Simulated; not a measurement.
# Calculated records

```cif
data_teirs
_symmetry_space_group_name_H-M 'P 1'
_symmetry_Int_Tables_number 1
_cell_length_a 3.5263
_cell_length_b 3.5263
_cell_length_c 26.8355
_cell_angle_alpha 90.000
_cell_angle_beta 90.000
_cell_angle_gamma 120.000
_cell_volume 288.99
loop_
_atom_site_label
_atom_site_type_symbol
_atom_site_fract_x
_atom_site_fract_y
_atom_site_fract_z
_atom_site_occupancy
Te1 Te 0.66667 0.33333 0.33538 1
Ir2 Ir 0.00000 0.00000 0.40369 1
S3 S 0.33333 0.66667 0.44533 1
Te4 Te 0.00000 0.00000 0.55395 1
Ir5 Ir 0.33333 0.66667 0.62321 1
S6 S 0.66667 0.33333 0.66462 1
_calc_subject '1T-IrSTe bilayer (AB) in a perpendicular field'
_calc_method 'plane-wave DFT, PBE-D3(BJ), built-in PAW (and 1 further level or step)'
_calc_program 'unnamed code'
_calc_settings_of_one_run 'cutoff 420 eV, 18×18×1 k-mesh, smearing width 0.05 eV, 2 layers, stack 1T-IrSTe bilayer (AB), PAW set soft 2'
_calc_cost '8 runs, 7.8 min in all on 4 threads of Arm Neoverse V1, shared host (the runs of this entry)'
_calc_notes 'The program’s warnings: xc potential rough in thin density. There is no gap over 0.03 eV, with or without the field. The first relaxation ran with spin and lost its moment, and the later runs have none; other magnetic states were not tried. Spin-orbit coupling is left out, which matters for the bands of elements this heavy.'
_calc_gap_without_field 'none'
_calc_work_function_upper_face '5.12 eV'
_calc_step_between_the_vacuum_levels '0.762 eV'
_calc_equivalent_conductor_thickness_atoms_held '11.2 Å'
```

[Logs are printed without paths, hosts, clocks, repeated set-up lines and the standing remarks that a program may print on its own settings, such as how far it seeks lower states.]

[Hosts, paths, dates, database ids (printed as entryN), source tags and the programs' standing remarks are cut or masked in the printed files.]

[Maps of the electrostatic potential energy from the program leave out the sawtooth potential of an applied field or a dipole correction, so their vacuum need not be flat; planar profiles and work functions include it.]
